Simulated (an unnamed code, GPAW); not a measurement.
# A 8-layer slab of Y(0001): work function by functional and basis

How far do functional and basis move the work function of a 8-layer slab of Y(0001)?

Program: GPAW 26.7.0 and the unnamed code. Level of theory: GPAW, PAW setups; slab in vacuum, in the first sound run; inputs show where later runs differ. Results are calculated unless marked as measured.

### 1. Set-up

The cell holds 8 atoms: 8 Y. Its edges and angles: a = 3.650 Å, b = 3.650 Å, c = 38.070 Å, α = 90.0°, β = 90.0°, γ = 60.0°. Vacuum lies along c.

### 2. Relaxing the atoms

The atoms are relaxed first, since the surface dipole, and with it the work function, follows the positions of the outer layers. The lowest 4 atoms are held at bulk positions and keep their forces.

run.py reads:

```python
import json
import numpy as np
from ase import Atoms
from ase.constraints import FixAtoms
from ase.optimize import BFGS
from gpaw import GPAW, PW

slab = Atoms(
    ['Y', 'Y', 'Y', 'Y', 'Y', 'Y', 'Y', 'Y'],
    positions=[
        [3.65000, 2.10733, 9.00000],
        [0.00000, 0.00000, 11.86707],
        [3.65000, 2.10733, 14.73415],
        [0.00000, 0.00000, 17.60122],
        [3.65000, 2.10733, 20.46830],
        [0.00000, 0.00000, 23.33538],
        [3.65000, 2.10733, 26.20245],
        [0.00000, 0.00000, 29.06952]],
    cell=[[3.65, 0.0, 0.0], [1.825, 3.16099, 0.0], [0.0, 0.0, 38.06952]],
    pbc=[True, True, False])

slab.calc = GPAW(mode=PW(400), xc='PBE', kpts={'size': (10, 10, 1), 'gamma': True},
                 occupations={'name': 'fermi-dirac', 'width': 0.1}, nbands='160%',
                 convergence={'density': 0.0001}, maxiter=200,
                 poissonsolver={'dipolelayer': 'xy'},
                 symmetry={'tolerance': 1e-3, 'extra_ids': [1, 1, 1, 1, 0, 0, 0, 0]}, txt='slab.txt')
result = {}
slab.set_constraint(FixAtoms([0, 1, 2, 3]))
path = []
opt = BFGS(slab, maxstep=0.2)
opt.attach(lambda: path.append((slab.get_potential_energy(), slab.positions.tolist(), slab.get_forces().tolist())))
result['relaxed'] = bool(opt.run(fmax=0.05, steps=30))
result['path'] = path
energy = slab.get_potential_energy()
fermi = slab.calc.get_fermi_level()
v = slab.calc.get_electrostatic_potential().mean((0, 1)) - fermi
n = slab.calc.get_pseudo_density().mean((0, 1))
L = slab.cell[2, 2]
z = np.arange(len(v)) * L / len(v)
low, high = slab.positions[:, 2].min(), slab.positions[:, 2].max()
below, above = np.interp([low - 6.8, high + 6.8], z, v)
slopes = [np.interp(x, z, np.gradient(v, z)) for x in (low - 6.8, high + 6.8)]
eps = np.array([[slab.calc.get_eigenvalues(k, s) for k in range(len(slab.calc.get_ibz_k_points()))]
                for s in range(slab.calc.get_number_of_spins())]) - fermi
top, bottom = eps[eps < 0].max(), eps[eps > 0].min()
dipole = slab.get_dipole_moment()[2]
print(f'energy {energy:.4f} eV, Fermi level {fermi:.4f} eV, dipole {dipole:.5f} e A')
print(f'potential 6.8 A off the faces, from the Fermi level: lower {below:.4f} eV, upper {above:.4f} eV')
print(f'slope of the potential there: lower {slopes[0]:.5f}, upper {slopes[1]:.5f} eV/A')
print(f'nearest levels on the mesh: {top:.4f} and {bottom:.4f} eV')
print('magnetic moment', round(slab.get_magnetic_moment(), 3))
result.update(energy=energy, fermi=fermi, dipole=dipole, below=below, above=above, slopes=slopes, edges=[top, bottom],
              z=z.tolist(), v=v.tolist(), n=n.tolist(), positions=slab.positions.tolist(),
              forces=slab.get_forces(apply_constraint=False).tolist(), moments=slab.get_magnetic_moments().tolist())
json.dump(result, open('result.json', 'w'))
```

Launch:

```console
> OMP_NUM_THREADS=1 OPENBLAS_NUM_THREADS=1 python run.py
```

What it wrote:

```text
Step          Energy          fmax
BFGS:    0      -36.283337        0.181386
BFGS:    1      -36.284216        0.168234
BFGS:    2      -36.290442        0.046360
energy -36.0164 eV, Fermi level 2.6008 eV, dipole 0.00116 e A
potential 6.8 A off the faces, from the Fermi level: lower 3.3744 eV, upper 3.3541 eV
slope of the potential there: lower -0.00006, upper 0.00007 eV/A
nearest levels on the mesh: -0.0199 and 0.0026 eV
magnetic moment 0.0
```

The job ended after 22 min (1 thread of Arm Neoverse V2, shared host; peak memory 0.4 GiB).

Step by step:

| step | energy less that of the first step (eV) | largest force (eV/Å) |
| --- | --- | --- |
| 1 | 0.0000 | 0.1814 |
| 2 | -0.0008 | 0.1682 |
| 3 | -0.0067 | 0.0464 |

The atoms that moved most (Å):

| atom | dx | dy | dz | length |
| --- | --- | --- | --- | --- |
| Y8 | 0.000 | 0.000 | -0.042 | 0.042 |
| Y7 | 0.000 | 0.000 | 0.041 | 0.041 |
| Y6 | 0.000 | 0.000 | -0.008 | 0.008 |

Final coordinates:

```cif
data_structure
_symmetry_space_group_name_H-M 'P 1'
_symmetry_Int_Tables_number 1
_cell_length_a 3.6500
_cell_length_b 3.6500
_cell_length_c 38.0695
_cell_angle_alpha 90.000
_cell_angle_beta 90.000
_cell_angle_gamma 60.000
_cell_volume 439.23
loop_
_atom_site_label
_atom_site_type_symbol
_atom_site_fract_x
_atom_site_fract_y
_atom_site_fract_z
_atom_site_occupancy
Y1 Y 0.66667 0.66667 0.23641 1
Y2 Y 0.00000 0.00000 0.31172 1
Y3 Y 0.66667 0.66667 0.38703 1
Y4 Y 0.00000 0.00000 0.46234 1
Y5 Y 0.66667 0.66667 0.53766 1
Y6 Y 0.00000 0.00000 0.61276 1
Y7 Y 0.66667 0.66667 0.68934 1
Y8 Y 0.00000 0.00000 0.76250 1
```

Numbers from this step:

* dipole along the normal: 0.001162 e·Å
* levels nearest the Fermi level on the mesh: -0.01988, 0.002595 eV from the Fermi level
* upper work function: 3.354 eV
* lower work function: 3.374 eV

The electrostatic potential energy of an electron (without an applied field's), less the Fermi level, planar mean oscillates, so the rows of the table below give means over windows of 2.86 Å about each position, cut where the curve ends. Its maxima inside the range that stand out by 2 % of the span (Å: eV): 10.4: 0.889, 13.3: 0.760, 16.1: 0.721, 19.0: 0.794, 21.9: 0.779, 24.7: 0.895, 27.6: 0.647. Its minima: 9.0: -17.7, 11.8: -17.3, 14.7: -17.3, 17.6: -17.3, 20.4: -17.2, 23.4: -17.3, 26.3: -16.9, 29.1: -17.6.

Table of electrostatic potential energy of an electron (without an applied field's), less the Fermi level, planar mean by z; means over each step:

z (Å), electrostatic potential energy of an electron (without an applied field's), less the Fermi level, planar mean (eV) and a bar from the least value:
```
     1.43        3.4 ##############################
     4.29        3.4 ##############################
     7.15        0.5 #####################
    10.01       -6.4 #
    12.87       -6.4 #
    15.73       -6.3 #
    18.59       -6.4 #
    21.45       -6.4 #
    24.31       -6.2 #
    27.17       -6.6 
    30.03       -4.9 #####
    32.89        3.3 ##############################
    35.75        3.4 ##############################
```

The pseudo valence density, planar mean oscillates, so the rows of the table below give means over windows of 2.75 Å about each position, cut where the curve ends. Its maxima inside the range that stand out by 2 % of the span (Å: e/Å³): 9.1: 0.769, 11.8: 0.794, 14.8: 0.780, 17.6: 0.789, 20.5: 0.789, 23.3: 0.783, 26.2: 0.795, 29.0: 0.788. Its minima: 10.4: 0.103, 13.3: 0.0997, 16.1: 0.102, 19.0: 0.100, 22.0: 0.103, 24.7: 0.0958, 27.7: 0.110.

Pseudo valence density, planar mean against z; means over each step:

| z (Å) | pseudo valence density, planar mean (e/Å³) |
| --- | --- |
| 1.38 | 0 |
| 4.12 | 1.8e-4 |
| 6.88 | 0.0329 |
| 9.62 | 0.339 |
| 12.38 | 0.340 |
| 15.12 | 0.341 |
| 17.88 | 0.342 |
| 20.62 | 0.342 |
| 23.38 | 0.342 |
| 26.12 | 0.343 |
| 28.88 | 0.340 |
| 31.62 | 0.0124 |
| 34.38 | 7.0e-5 |

The relaxation lowered the energy of the cell by 0.00672 eV (energies extrapolated to zero smearing; the optimiser's log prints free energies). The largest force left on a free atom is 0.046 eV/Å.

### 3. The slab's potential

The work function is the vacuum plateau of the electrostatic potential less the Fermi level; a dipole layer lets the two faces have plateaus of their own.

run.py: that of step 2 with these lines changed.

```diff
@@ -3,4 +3,2 @@
 from ase import Atoms
-from ase.constraints import FixAtoms
-from ase.optimize import BFGS
 from gpaw import GPAW, PW
@@ -14,6 +12,6 @@
         [0.00000, 0.00000, 17.60122],
-        [3.65000, 2.10733, 20.46830],
-        [0.00000, 0.00000, 23.33538],
-        [3.65000, 2.10733, 26.20245],
-        [0.00000, 0.00000, 29.06952]],
+        [3.65000, 2.10733, 20.46832],
+        [0.00000, 0.00000, 23.32732],
+        [3.65000, 2.10733, 26.24298],
+        [0.00000, 0.00000, 29.02802]],
     cell=[[3.65, 0.0, 0.0], [1.825, 3.16099, 0.0], [0.0, 0.0, 38.06952]],
@@ -23,12 +21,6 @@
                  occupations={'name': 'fermi-dirac', 'width': 0.1}, nbands='160%',
-                 convergence={'density': 0.0001}, maxiter=200,
+                 convergence={'density': 1e-05}, maxiter=200,
                  poissonsolver={'dipolelayer': 'xy'},
-                 symmetry={'tolerance': 1e-3, 'extra_ids': [1, 1, 1, 1, 0, 0, 0, 0]}, txt='slab.txt')
+                 symmetry={'tolerance': 1e-3}, txt='slab.txt')
 result = {}
-slab.set_constraint(FixAtoms([0, 1, 2, 3]))
-path = []
-opt = BFGS(slab, maxstep=0.2)
-opt.attach(lambda: path.append((slab.get_potential_energy(), slab.positions.tolist(), slab.get_forces().tolist())))
-result['relaxed'] = bool(opt.run(fmax=0.05, steps=30))
-result['path'] = path
 energy = slab.get_potential_energy()
```

What it wrote:

```text
energy -36.0164 eV, Fermi level 2.6008 eV, dipole 0.00132 e A
potential 6.8 A off the faces, from the Fermi level: lower 3.3742 eV, upper 3.3544 eV
slope of the potential there: lower -0.00012, upper 0.00013 eV/A
nearest levels on the mesh: -0.0198 and 0.0026 eV
magnetic moment 0.0
```

Elapsed: 11 min, on 1 thread; peak memory 0.39 GiB.

This step gave:

* dipole along the normal: 0.001317 e·Å
* levels nearest the Fermi level on the mesh: -0.01981, 0.002637 eV from the Fermi level

The electrostatic potential energy of an electron (without an applied field's), less the Fermi level, planar mean oscillates, so the rows of the table below give means over windows of 2.86 Å about each position, cut where the curve ends. Its maxima inside the range that stand out by 2 % of the span (Å: eV): 10.4: 0.889, 13.3: 0.759, 16.1: 0.720, 19.0: 0.794, 21.9: 0.780, 24.7: 0.896, 27.6: 0.648. Its minima: 9.0: -17.7, 11.8: -17.3, 14.7: -17.3, 17.6: -17.3, 20.4: -17.2, 23.4: -17.3, 26.3: -16.9, 29.1: -17.6.

Electrostatic potential energy of an electron (without an applied field's), less the Fermi level, planar mean against z; means over each step:

z (Å), electrostatic potential energy of an electron (without an applied field's), less the Fermi level, planar mean (eV) and a bar from the least value:
```
     1.43        3.4 ##############################
     4.29        3.4 ##############################
     7.15        0.5 #####################
    10.01       -6.4 #
    12.87       -6.4 #
    15.73       -6.3 #
    18.59       -6.4 #
    21.45       -6.4 #
    24.31       -6.2 #
    27.17       -6.6 
    30.03       -4.9 #####
    32.89        3.3 ##############################
    35.75        3.4 ##############################
```

The pseudo valence density, planar mean oscillates, so the rows of the table below give means over windows of 2.75 Å about each position, cut where the curve ends. Its maxima inside the range that stand out by 2 % of the span (Å: e/Å³): 9.1: 0.769, 11.8: 0.794, 14.8: 0.780, 17.6: 0.789, 20.5: 0.789, 23.3: 0.783, 26.2: 0.795, 29.0: 0.788. Its minima: 10.4: 0.103, 13.3: 0.0997, 16.1: 0.102, 19.0: 0.100, 22.0: 0.103, 24.7: 0.0958, 27.7: 0.110.

The pseudo valence density, planar mean by z; means over each step:

z (Å), pseudo valence density, planar mean (e/Å³) and a bar:
```
     1.38      0.000 
     4.12      0.000 
     6.88      0.033 ###
     9.62      0.339 ##############################
    12.38      0.340 ##############################
    15.12      0.341 ##############################
    17.88      0.342 ##############################
    20.62      0.342 ##############################
    23.38      0.342 ##############################
    26.12      0.343 ##############################
    28.88      0.340 ##############################
    31.62      0.012 #
    34.38      0.000
```

Force by atom:

| atom | x (eV/Å) | y (eV/Å) | z (eV/Å) | size |
| --- | --- | --- | --- | --- |
| Y1 | 0.000 | 0.000 | 0.176 | 0.176 |
| Y2 | 0.000 | 0.000 | -0.177 | 0.177 |
| Y3 | 0.000 | 0.000 | 0.036 | 0.036 |
| Y4 | 0.000 | 0.000 | -0.001 | 0.001 |
| Y5 | 0.000 | 0.000 | -0.010 | 0.010 |
| Y6 | 0.000 | 0.000 | 0.046 | 0.046 |
| Y7 | 0.000 | 0.000 | -0.044 | 0.044 |
| Y8 | 0.000 | 0.000 | -0.028 | 0.028 |

The potential is flat to 1.3e-4 eV/Å where it is read, so the vacuum is wide enough.

### 4. Self-consistent run: xc = "revPBE"

The same geometry under revPBE, to see how far the functional moves the levels against the vacuum.

run.py: that of step 3 with these lines changed.

```diff
@@ -19,3 +19,3 @@
 
-slab.calc = GPAW(mode=PW(400), xc='PBE', kpts={'size': (10, 10, 1), 'gamma': True},
+slab.calc = GPAW(mode=PW(400), xc='revPBE', kpts={'size': (10, 10, 1), 'gamma': True},
                  occupations={'name': 'fermi-dirac', 'width': 0.1}, nbands='160%',
```

What it wrote:

```text
energy -34.0722 eV, Fermi level 2.6790 eV, dipole 0.00134 e A
potential 6.8 A off the faces, from the Fermi level: lower 3.2804 eV, upper 3.2601 eV
slope of the potential there: lower -0.00013, upper 0.00014 eV/A
nearest levels on the mesh: -0.0176 and 0.0026 eV
magnetic moment 0.0
```

The job ended after 12 min (1 thread; peak memory 0.39 GiB).

This step gave:

- dipole along the normal: 0.001344 e·Å
- levels nearest the Fermi level on the mesh: -0.01764, 0.002625 eV from the Fermi level
- upper work function: 3.260 eV
- lower work function: 3.280 eV

The electrostatic potential energy of an electron (without an applied field's), less the Fermi level, planar mean oscillates, so the rows of the table below give means over windows of 2.86 Å about each position, cut where the curve ends. Its maxima inside the range that stand out by 2 % of the span (Å: eV): 10.4: 0.821, 13.3: 0.692, 16.1: 0.653, 19.0: 0.727, 21.9: 0.713, 24.7: 0.829, 27.6: 0.580. Its minima: 9.0: -17.8, 11.8: -17.3, 14.7: -17.4, 17.6: -17.3, 20.4: -17.3, 23.4: -17.4, 26.3: -16.9, 29.1: -17.6.

Electrostatic potential energy of an electron (without an applied field's), less the Fermi level, planar mean against z; means over each step:

| z (Å) | electrostatic potential energy of an electron (without an applied field's), less the Fermi level, planar mean (eV) |
| --- | --- |
| 1.43 | 3.28 |
| 4.29 | 3.27 |
| 7.15 | 0.382 |
| 10.01 | -6.43 |
| 12.87 | -6.44 |
| 15.73 | -6.40 |
| 18.59 | -6.43 |
| 21.45 | -6.45 |
| 24.31 | -6.26 |
| 27.17 | -6.66 |
| 30.03 | -4.99 |
| 32.89 | 3.19 |
| 35.75 | 3.26 |

The pseudo valence density, planar mean oscillates, so the rows of the table below give means over windows of 2.75 Å about each position, cut where the curve ends. Its maxima inside the range that stand out by 2 % of the span (Å: e/Å³): 9.1: 0.769, 11.8: 0.794, 14.8: 0.780, 17.6: 0.789, 20.5: 0.789, 23.3: 0.783, 26.2: 0.795, 29.0: 0.788. Its minima: 10.4: 0.103, 13.3: 0.0999, 16.1: 0.102, 19.0: 0.100, 22.0: 0.103, 24.7: 0.0959, 27.7: 0.110.

Pseudo valence density, planar mean against z; means over each step:

z (Å), pseudo valence density, planar mean (e/Å³) and a bar:
```
     1.38      0.000 
     4.12      0.000 
     6.88      0.033 ###
     9.62      0.339 ##############################
    12.38      0.340 ##############################
    15.12      0.341 ##############################
    17.88      0.342 ##############################
    20.62      0.342 ##############################
    23.38      0.342 ##############################
    26.12      0.343 ##############################
    28.88      0.340 ##############################
    31.62      0.012 #
    34.38      0.000
```

Force by atom:

| atom | x (eV/Å) | y (eV/Å) | z (eV/Å) | size |
| --- | --- | --- | --- | --- |
| Y1 | 0.000 | 0.000 | 0.089 | 0.089 |
| Y2 | 0.000 | 0.000 | -0.170 | 0.170 |
| Y3 | 0.000 | 0.000 | 0.035 | 0.035 |
| Y4 | 0.000 | 0.000 | 0.000 | 0.000 |
| Y5 | 0.000 | 0.000 | -0.011 | 0.011 |
| Y6 | 0.000 | 0.000 | 0.052 | 0.052 |
| Y7 | 0.000 | 0.000 | -0.057 | 0.057 |
| Y8 | 0.000 | 0.000 | 0.063 | 0.063 |

The upper face's work function is 3.260 eV, against 3.354 eV in the first plane-wave PBE run at this geometry.

### 5. Self-consistent run: xc = "LDA"

The same geometry under LDA, to see how far the functional moves the levels against the vacuum.

run.py: that of step 4 with these lines changed.

```diff
@@ -19,3 +19,3 @@
 
-slab.calc = GPAW(mode=PW(400), xc='revPBE', kpts={'size': (10, 10, 1), 'gamma': True},
+slab.calc = GPAW(mode=PW(400), xc='LDA', kpts={'size': (10, 10, 1), 'gamma': True},
                  occupations={'name': 'fermi-dirac', 'width': 0.1}, nbands='160%',
```

What it wrote:

```text
energy -39.7782 eV, Fermi level 2.3902 eV, dipole 0.00108 e A
potential 6.8 A off the faces, from the Fermi level: lower 3.5326 eV, upper 3.5165 eV
slope of the potential there: lower -0.00010, upper 0.00010 eV/A
nearest levels on the mesh: -0.0197 and 0.0019 eV
magnetic moment 0.0
```

Wall time 12 min (1 thread); peak memory 0.4 GiB.

This step gave:

```yaml
dipole_along_the_normal: 0.001076 e·Å
levels_nearest_the_fermi_level_on_the_mesh: -0.01975, 0.001908 eV from the Fermi level
upper_work_function: 3.517 eV
lower_work_function: 3.533 eV
```

The upper face's work function is 3.517 eV, against 3.354 eV in the first plane-wave PBE run at this geometry.

### 6. Self-consistent run: xc = "RPBE"

The same geometry under RPBE, to see how far the functional moves the levels against the vacuum.

run.py: that of step 5 with these lines changed.

```diff
@@ -19,3 +19,3 @@
 
-slab.calc = GPAW(mode=PW(400), xc='LDA', kpts={'size': (10, 10, 1), 'gamma': True},
+slab.calc = GPAW(mode=PW(400), xc='RPBE', kpts={'size': (10, 10, 1), 'gamma': True},
                  occupations={'name': 'fermi-dirac', 'width': 0.1}, nbands='160%',
```

What it wrote:

```text
energy -33.6969 eV, Fermi level 2.6977 eV, dipole 0.00138 e A
potential 6.8 A off the faces, from the Fermi level: lower 3.2745 eV, upper 3.2536 eV
slope of the potential there: lower -0.00014, upper 0.00015 eV/A
nearest levels on the mesh: -0.0166 and 0.0027 eV
magnetic moment 0.0
```

Wall time 12 min (1 thread); peak memory 0.39 GiB.

This step gave:

```
dipole along the normal                    : 0.001384 e·Å
levels nearest the Fermi level on the mesh : -0.01657, 0.002689 eV from the Fermi level
upper work function                        : 3.254 eV
lower work function                        : 3.274 eV
```

The electrostatic potential energy of an electron (without an applied field's), less the Fermi level, planar mean oscillates, so the rows of the table below give means over windows of 2.86 Å about each position, cut where the curve ends. Its maxima inside the range that stand out by 2 % of the span (Å: eV): 10.4: 0.797, 13.3: 0.667, 16.1: 0.628, 19.0: 0.702, 21.9: 0.689, 24.7: 0.804, 27.6: 0.556. Its minima: 9.0: -17.8, 11.8: -17.4, 14.7: -17.4, 17.6: -17.4, 20.4: -17.3, 23.4: -17.4, 26.3: -16.9, 29.1: -17.6.

The electrostatic potential energy of an electron (without an applied field's), less the Fermi level, planar mean by z; means over each step:

| z (Å) | electrostatic potential energy of an electron (without an applied field's), less the Fermi level, planar mean (eV) |
| --- | --- |
| 1.43 | 3.27 |
| 4.29 | 3.26 |
| 7.15 | 0.361 |
| 10.01 | -6.46 |
| 12.87 | -6.47 |
| 15.73 | -6.42 |
| 18.59 | -6.45 |
| 21.45 | -6.48 |
| 24.31 | -6.28 |
| 27.17 | -6.68 |
| 30.03 | -5.01 |
| 32.89 | 3.18 |
| 35.75 | 3.25 |

The upper face's work function is 3.254 eV, against 3.354 eV in the first plane-wave PBE run at this geometry.

### 7. Real-space grid: mode = "fd"

A real-space grid is a second complete basis, so it checks the plane-wave result.

run.py: that of step 6 with these lines changed.

```diff
@@ -3,3 +3,3 @@
 from ase import Atoms
-from gpaw import GPAW, PW
+from gpaw import GPAW
 
@@ -19,3 +19,3 @@
 
-slab.calc = GPAW(mode=PW(400), xc='RPBE', kpts={'size': (10, 10, 1), 'gamma': True},
+slab.calc = GPAW(mode='fd', h=0.18, xc='PBE', kpts={'size': (10, 10, 1), 'gamma': True},
                  occupations={'name': 'fermi-dirac', 'width': 0.1}, nbands='160%',
```

What it wrote:

```text
energy -36.2205 eV, Fermi level -3.3634 eV, dipole 0.00125 e A
potential 6.8 A off the faces, from the Fermi level: lower 3.3732 eV, upper 3.3536 eV
slope of the potential there: lower -0.00010, upper 0.00010 eV/A
nearest levels on the mesh: -0.0199 and 0.0026 eV
magnetic moment 0.0
```

Elapsed: 36 min, on 1 thread; peak memory 1.5 GiB.

Numbers from this step:

| Quantity | Value |
| --- | --- |
| dipole along the normal | 0.001251 e·Å |
| levels nearest the Fermi level on the mesh | -0.01988, 0.002612 eV from the Fermi level |
| upper work function | 3.354 eV |
| lower work function | 3.373 eV |

The upper face's work function is 3.354 eV, against 3.354 eV in the first plane-wave PBE run at this geometry.

(Part 1 of 2 ends here.)

[Logs are printed without paths, hosts, clocks, repeated set-up lines and the standing remarks that a program may print on its own settings, such as how far it seeks lower states.]

[Hosts, paths, dates, database ids (printed as entryN), source tags and the programs' standing remarks are cut or masked in the printed files.]
